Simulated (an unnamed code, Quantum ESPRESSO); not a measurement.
## BaLiCl3 (Pm-3m): modes at Γ and the response to a field

Which modes does BaLiCl3 (Pm-3m) have at the zone centre?

Calculated with Quantum ESPRESSO 7.5; DFT PBEsol, scalar-relativistic, plane waves, GBRV ultrasoft pseudopotentials.

The structure was built from a prototype and need not be the compound's stable phase.

### Step 1. Starting point

The structure is cubic, space group Pm-3m (No. 221). Conventional cell: a = 4.195 Å, b = 4.195 Å, c = 4.195 Å, α = 90.00°, β = 90.00°, γ = 90.00°. Nearest to Ba lie 12 Cl at 2.97 Å. Li has 6 Cl at 2.10 Å nearest. Cl has 2 Li at 2.10 Å and 4 Ba at 2.97 Å nearest. Farther neighbours and most contacts between anions are not listed.

### Step 2. A first look

A cheap run with smearing and empty bands tells whether the crystal has a gap, which decides between fixed occupations and smearing later on.

Contents of probe.in:

```
&CONTROL
  calculation = 'scf'
  prefix      = 'x'
  outdir      = './tmp'
  pseudo_dir  = './pseudo'
  tprnfor     = .true.
  tstress     = .true.
  verbosity   = 'high'
/
&SYSTEM
  ibrav       = 0
  nat         = 5
  ntyp        = 3
  ecutwfc     = 45.0
  ecutrho     = 270.0
  occupations = 'smearing'
  smearing    = 'gaussian'
  degauss     = 0.01
/
&ELECTRONS
  conv_thr         = 1.0d-07
  mixing_beta      = 0.7
  electron_maxstep = 100
/
ATOMIC_SPECIES
 Ba    137.3270  Ba.upf
 Li      6.9400  Li.upf
 Cl     35.4500  Cl.upf
CELL_PARAMETERS angstrom
     4.195390000    0.000000000    0.000000000
     0.000000000    4.195390000    0.000000000
     0.000000000    0.000000000    4.195390000
ATOMIC_POSITIONS crystal
 Ba     0.000000000   0.000000000   0.000000000
 Li     0.500000000   0.500000000   0.500000000
 Cl     0.000000000   0.500000000   0.500000000
 Cl     0.500000000   0.500000000   0.000000000
 Cl     0.500000000   0.000000000   0.500000000
K_POINTS automatic
 4 4 4 0 0 0
```

The run is started by

```sh
$ OMP_NUM_THREADS=1 mpirun -n 4 pw.x -nk 4 -in probe.in > probe.out
```

Log:

```text
[banners, grids, parts of the stress and lines that vanish by symmetry left out]
Program PWSCF v.7.5
     Message from routine setup:
     using ibrav=0 with symmetry is DISCOURAGED, use correct ibrav instead
[...]
kinetic-energy cutoff     =      45.0000  Ry
     charge density cutoff     =     270.0000  Ry
     scf convergence threshold =      1.0E-07
[...]
Exchange-correlation= SLA  PW   PSX  PSC
                           (   1   4  10   8   0   0   0)
[...]
48 Sym. Ops., with inversion, found
[...]
(     0          1          0      )
                  (     0          0          1      )
[...]
(  0.0000000  1.0000000  0.0000000 )
                  (  0.0000000  0.0000000  1.0000000 )
[...]
(     0         -1          0      )
                  (     0          0          1      )
[...]
( -1.0000000  0.0000000  0.0000000 )
                  (  0.0000000  1.0000000  0.0000000 )
[...]
number of k points=    10  Gaussian smearing, width (Ry)=  0.0100
[...]
End of self-consistent calculation
[...]
the Fermi energy is    13.0129 ev
!    total energy              =    -184.74266463 Ry
[...]
convergence has been achieved in   6 iterations
[...]
atom    1 type  1   force =     0.00000000    0.00000000    0.00000000
     atom    2 type  2   force =     0.00000000    0.00000000    0.00000000
     atom    3 type  3   force =     0.00000000    0.00000000    0.00000000
     atom    4 type  3   force =     0.00000000    0.00000000    0.00000000
     atom    5 type  3   force =     0.00000000    0.00000000    0.00000000
[...]
Total force =     0.000000     Total SCF correction =     0.000000
[...]
total   stress  (Ry/bohr**3)                   (kbar)     P=      395.23
[...]
XML data file, charge density, pseudopotentials, collected wavefunctions

   JOB DONE.
```

Wall time 6.4 s (4 MPI ranks of Arm Neoverse V1, shared host); 25 s of CPU time.

This step gave:

* volume per atom: 14.77 Å³
* pressure: 39.52 GPa
* gap on the k-mesh: 3.305 eV

A gap of 3.3 eV opens on this mesh, so the crystal is taken as an insulator; the start stands at 40 GPa.

### Step 3. Relaxing the cell and atoms

The harmonic expansion starts where the forces on the atoms vanish, and stress shifts the frequencies, so cell and atoms are relaxed with tight thresholds.

Contents of relax.in:

```
&CONTROL
  calculation   = 'vc-relax'
  prefix        = 'x'
  outdir        = './tmp'
  pseudo_dir    = './pseudo'
  tprnfor       = .true.
  tstress       = .true.
  forc_conv_thr = 2.0d-05
  etot_conv_thr = 1.0d-07
  nstep         = 40
/
&SYSTEM
  ibrav       = 0
  nat         = 5
  ntyp        = 3
  ecutwfc     = 45.0
  ecutrho     = 270.0
  occupations = 'fixed'
  nbnd        = 19
/
&ELECTRONS
  conv_thr         = 1.0d-11
  mixing_beta      = 0.7
  electron_maxstep = 100
/
&IONS
/
&CELL
  press_conv_thr = 0.1
/
ATOMIC_SPECIES
 Ba    137.3270  Ba.upf
 Li      6.9400  Li.upf
 Cl     35.4500  Cl.upf
CELL_PARAMETERS angstrom
     4.195390000    0.000000000    0.000000000
     0.000000000    4.195390000    0.000000000
     0.000000000    0.000000000    4.195390000
ATOMIC_POSITIONS crystal
 Ba     0.000000000   0.000000000   0.000000000
 Li     0.500000000   0.500000000   0.500000000
 Cl     0.000000000   0.500000000   0.500000000
 Cl     0.500000000   0.500000000   0.000000000
 Cl     0.500000000   0.000000000   0.500000000
K_POINTS automatic
 6 6 6 0 0 0
```

The run is started by

```sh
$ OMP_NUM_THREADS=1 mpirun -n 4 pw.x -nk 4 -in relax.in > relax.out
```

Log:

```text
[banners, grids, parts of the stress and lines that vanish by symmetry left out]
[banner, memory and clock lines left out]
Program PWSCF v.7.5

[...]
kinetic-energy cutoff     =      45.0000  Ry
     charge density cutoff     =     270.0000  Ry
     scf convergence threshold =      1.0E-11
[...]
energy convergence thresh.=      1.0E-07
     force convergence thresh. =      2.0E-05
     press convergence thresh. =      1.0E-01
     Exchange-correlation= SLA  PW   PSX  PSC
                           (   1   4  10   8   0   0   0)
[...]
48 Sym. Ops., with inversion, found
[...]
number of k points=    20
[...]
End of self-consistent calculation
[...]
highest occupied, lowest unoccupied level (ev):    10.3320   13.6377
!    total energy              =    -184.74281804 Ry
[...]
convergence has been achieved in  11 iterations
[...]
atom    1 type  1   force =     0.00000000    0.00000000    0.00000000
     atom    2 type  2   force =     0.00000000    0.00000000    0.00000000
     atom    3 type  3   force =     0.00000000    0.00000000    0.00000000
     atom    4 type  3   force =     0.00000000    0.00000000    0.00000000
     atom    5 type  3   force =     0.00000000    0.00000000    0.00000000
     Total force =     0.000000     Total SCF correction =     0.000000
[...]
total   stress  (Ry/bohr**3)                   (kbar)     P=      394.94
[...]
number of bfgs steps    =   0
[...]
CELL_PARAMETERS (angstrom)
[...]
ATOMIC_POSITIONS (crystal)
Ba               0.0000000000        0.0000000000        0.0000000000
Li               0.5000000000        0.5000000000        0.5000000000
Cl               0.0000000000        0.5000000000        0.5000000000
Cl               0.5000000000        0.5000000000        0.0000000000
[...]
New effective cutoffs (rho, wfc):  236.62   39.51
[...]
End of self-consistent calculation
[...]
highest occupied, lowest unoccupied level (ev):     7.2175   11.1048
!    total energy              =    -184.91985601 Ry
[...]
convergence has been achieved in   8 iterations
[...]
atom    1 type  1   force =     0.00000000    0.00000000    0.00000000
     atom    2 type  2   force =     0.00000000    0.00000000    0.00000000
     atom    3 type  3   force =     0.00000000    0.00000000    0.00000000
     atom    4 type  3   force =     0.00000000    0.00000000    0.00000000
     atom    5 type  3   force =     0.00000000    0.00000000    0.00000000
     Total force =     0.000000     Total SCF correction =     0.000000
[...]
total   stress  (Ry/bohr**3)                   (kbar)     P=      130.02
[...]
number of bfgs steps    =   1
[...]
CELL_PARAMETERS (angstrom)
[...]
ATOMIC_POSITIONS (crystal)
[...]
New effective cutoffs (rho, wfc):  219.73   36.69
[...]
End of self-consistent calculation
[...]
highest occupied, lowest unoccupied level (ev):     5.7815    9.8374
!    total energy              =    -184.96059334 Ry
[...]
convergence has been achieved in  10 iterations
[...]
atom    1 type  1   force =     0.00000000    0.00000000    0.00000000
     atom    2 type  2   force =     0.00000000    0.00000000    0.00000000
     atom    3 type  3   force =     0.00000000    0.00000000    0.00000000
     atom    4 type  3   force =     0.00000000    0.00000000    0.00000000
[...]
convergence has been achieved in  10 iterations
[...]
Total force =     0.000000     Total SCF correction =     0.000000
[...]
total   stress  (Ry/bohr**3)                   (kbar)     P=       11.25
[...]
number of bfgs steps    =   3
[...]
CELL_PARAMETERS (angstrom)
[...]
ATOMIC_POSITIONS (crystal)
[...]
New effective cutoffs (rho, wfc):  207.05   34.58
[...]
End of self-consistent calculation
[...]
highest occupied, lowest unoccupied level (ev):     4.7563    8.8991
!    total energy              =    -184.97007335 Ry
[...]
convergence has been achieved in   8 iterations
[...]
Total force =     0.000000     Total SCF correction =     0.000000
[...]
total   stress  (Ry/bohr**3)                   (kbar)     P=        1.57
[...]
number of bfgs steps    =   4
[...]
CELL_PARAMETERS (angstrom)
[...]
ATOMIC_POSITIONS (crystal)
[...]
New effective cutoffs (rho, wfc):  206.54   34.49
[...]
End of self-consistent calculation
[...]
highest occupied, lowest unoccupied level (ev):     4.7162    8.8617
!    total energy              =    -184.97008845 Ry
[...]
convergence has been achieved in   7 iterations
[...]
Total force =     0.000000     Total SCF correction =     0.000000
[...]
total   stress  (Ry/bohr**3)                   (kbar)     P=        0.07
[...]
number of bfgs steps    =   5
[...]
CELL_PARAMETERS (angstrom)
[...]
ATOMIC_POSITIONS (crystal)
[...]
New effective cutoffs (rho, wfc):  206.52   34.49
[...]
End of self-consistent calculation
[...]
highest occupied, lowest unoccupied level (ev):     4.7144    8.8600
!    total energy              =    -184.97008848 Ry
[...]
convergence has been achieved in   5 iterations
[...]
atom    3 type  3   force =     0.00000000    0.00000000    0.00000000
     atom    4 type  3   force =     0.00000000    0.00000000    0.00000000
     atom    5 type  3   force =     0.00000000    0.00000000    0.00000000
     Total force =     0.000000     Total SCF correction =     0.000000
[...]
total   stress  (Ry/bohr**3)                   (kbar)     P=        0.00
[...]
bfgs converged in   7 scf cycles and   6 bfgs steps
[...]
End of BFGS Geometry Optimization
     Final enthalpy           =    -184.9700884835 Ry
     File ./tmp/x.bfgs deleted, as requested
[...]
CELL_PARAMETERS (angstrom)
[...]
ATOMIC_POSITIONS (crystal)
[...]
Cl               0.5000000000        0.5000000000        0.0000000000
Cl               0.5000000000        0.0000000000        0.5000000000
[...]
Final scf calculation at the relaxed structure.
[...]
kinetic-energy cutoff     =      45.0000  Ry
     charge density cutoff     =     270.0000  Ry
     scf convergence threshold =      1.0E-13
[...]
press convergence thresh. =      1.0E-01
     Exchange-correlation= SLA  PW   PSX  PSC
                           (   1   4  10   8   0   0   0)
[...]
48 Sym. Ops., with inversion, found
[...]
number of k points=    20
[...]
End of self-consistent calculation
[...]
highest occupied, lowest unoccupied level (ev):     4.7144    8.8599
!    total energy              =    -184.97109211 Ry
[...]
convergence has been achieved in  13 iterations
[...]
atom    1 type  1   force =     0.00000000    0.00000000    0.00000000
     atom    2 type  2   force =     0.00000000    0.00000000    0.00000000
     atom    3 type  3   force =     0.00000000    0.00000000    0.00000000
     atom    4 type  3   force =     0.00000000    0.00000000    0.00000000
     atom    5 type  3   force =     0.00000000    0.00000000    0.00000000
     Total force =     0.000000     Total SCF correction =     0.000000
[...]
total   stress  (Ry/bohr**3)                   (kbar)     P=        1.17
[...]
XML data file, charge density, pseudopotentials, collected wavefunctions
```

Wall time 72 s (4 MPI ranks).

Step by step:

```csv
step,energy less that of the first step (eV),largest force (eV/Å),pressure (GPa),volume (Å³)
1,0.0000,0.0000,39.49,73.84
2,-2.4087,0.0000,13.00,89.73
3,-2.9630,0.0000,4.61,100.28
4,-3.0824,0.0000,1.12,107.19
5,-3.0920,0.0000,0.16,109.62
6,-3.0922,0.0000,0.01,110.03
7,-3.0922,0.0000,0.00,110.05
8,-3.1058,0.0000,0.12,110.05
```

```csv
cell as run,before,after,change
a (Å),4.195,4.792,+14.2 %
b (Å),4.195,4.792,+14.2 %
c (Å),4.195,4.792,+14.2 %
volume (Å³/atom),14.77,22.01,+49.0 %
```

The last row of the table of steps is pw.x's closing run on a basis chosen anew for the final cell, so its energy can jump.

Numbers from this step:

| Property | Result |
| --- | --- |
| volume per atom | 22.01 Å³ |
| pressure | 0.1170 GPa |
| gap on the k-mesh | 4.145 eV |

The volume changes by +49.0 % from the cell with which this run began.

### Step 4. Self-consistent run for the response

The response is built on this ground state, so it is converged far tighter than an energy would need. With a gap, occupations are fixed, which also allows the response to an electric field.

Contents of scf.in:

```
&CONTROL
  calculation = 'scf'
  prefix      = 'x'
  outdir      = './tmp'
  pseudo_dir  = './pseudo'
  tprnfor     = .true.
  tstress     = .true.
/
&SYSTEM
  ibrav       = 0
  nat         = 5
  ntyp        = 3
  ecutwfc     = 45.0
  ecutrho     = 270.0
  occupations = 'fixed'
  nbnd        = 19
/
&ELECTRONS
  conv_thr         = 1.0d-12
  mixing_beta      = 0.7
  electron_maxstep = 100
/
ATOMIC_SPECIES
 Ba    137.3270  Ba.upf
 Li      6.9400  Li.upf
 Cl     35.4500  Cl.upf
CELL_PARAMETERS angstrom
     4.792114669    0.000000000    0.000000000
     0.000000000    4.792114669    0.000000000
     0.000000000    0.000000000    4.792114669
ATOMIC_POSITIONS crystal
 Ba     0.000000000   0.000000000   0.000000000
 Li     0.500000000   0.500000000   0.500000000
 Cl     0.000000000   0.500000000   0.500000000
 Cl     0.500000000   0.500000000   0.000000000
 Cl     0.500000000   0.000000000   0.500000000
K_POINTS automatic
 6 6 6 0 0 0
```

The run is started by

```sh
$ OMP_NUM_THREADS=1 mpirun -n 4 pw.x -nk 4 -in scf.in > scf.out
```

Log:

```text
[banners, grids, parts of the stress and lines that vanish by symmetry left out]
[banner, memory and clock lines left out]
Program PWSCF v.7.5

[...]
kinetic-energy cutoff     =      45.0000  Ry
     charge density cutoff     =     270.0000  Ry
     scf convergence threshold =      1.0E-12
[...]
Exchange-correlation= SLA  PW   PSX  PSC
                           (   1   4  10   8   0   0   0)
[...]
48 Sym. Ops., with inversion, found
[...]
number of k points=    20
[...]
End of self-consistent calculation
[...]
highest occupied, lowest unoccupied level (ev):     4.7144    8.8599
!    total energy              =    -184.97109211 Ry
[...]
convergence has been achieved in  11 iterations
[...]
atom    1 type  1   force =     0.00000000    0.00000000    0.00000000
     atom    2 type  2   force =     0.00000000    0.00000000    0.00000000
     atom    3 type  3   force =     0.00000000    0.00000000    0.00000000
     atom    4 type  3   force =     0.00000000    0.00000000    0.00000000
     atom    5 type  3   force =     0.00000000    0.00000000    0.00000000
     Total force =     0.000000     Total SCF correction =     0.000000
[...]
total   stress  (Ry/bohr**3)                   (kbar)     P=        1.17
[...]
XML data file, charge density, pseudopotentials, collected wavefunctions
```

The job ended after 16 s (4 MPI ranks; 63 s of CPU time).

The cell stands at 0.12 GPa, close enough for phonons.

[end of part 1 of 3]

[Host names and launcher messages were left out of these logs when they were recorded.]

[Logs are printed without paths, hosts, clocks, repeated set-up lines and the standing remarks that a program may print on its own settings, such as how far it seeks lower states.]

[Hosts, paths, dates, database ids (printed as entryN), source tags and the programs' standing remarks are cut or masked in the printed files.]
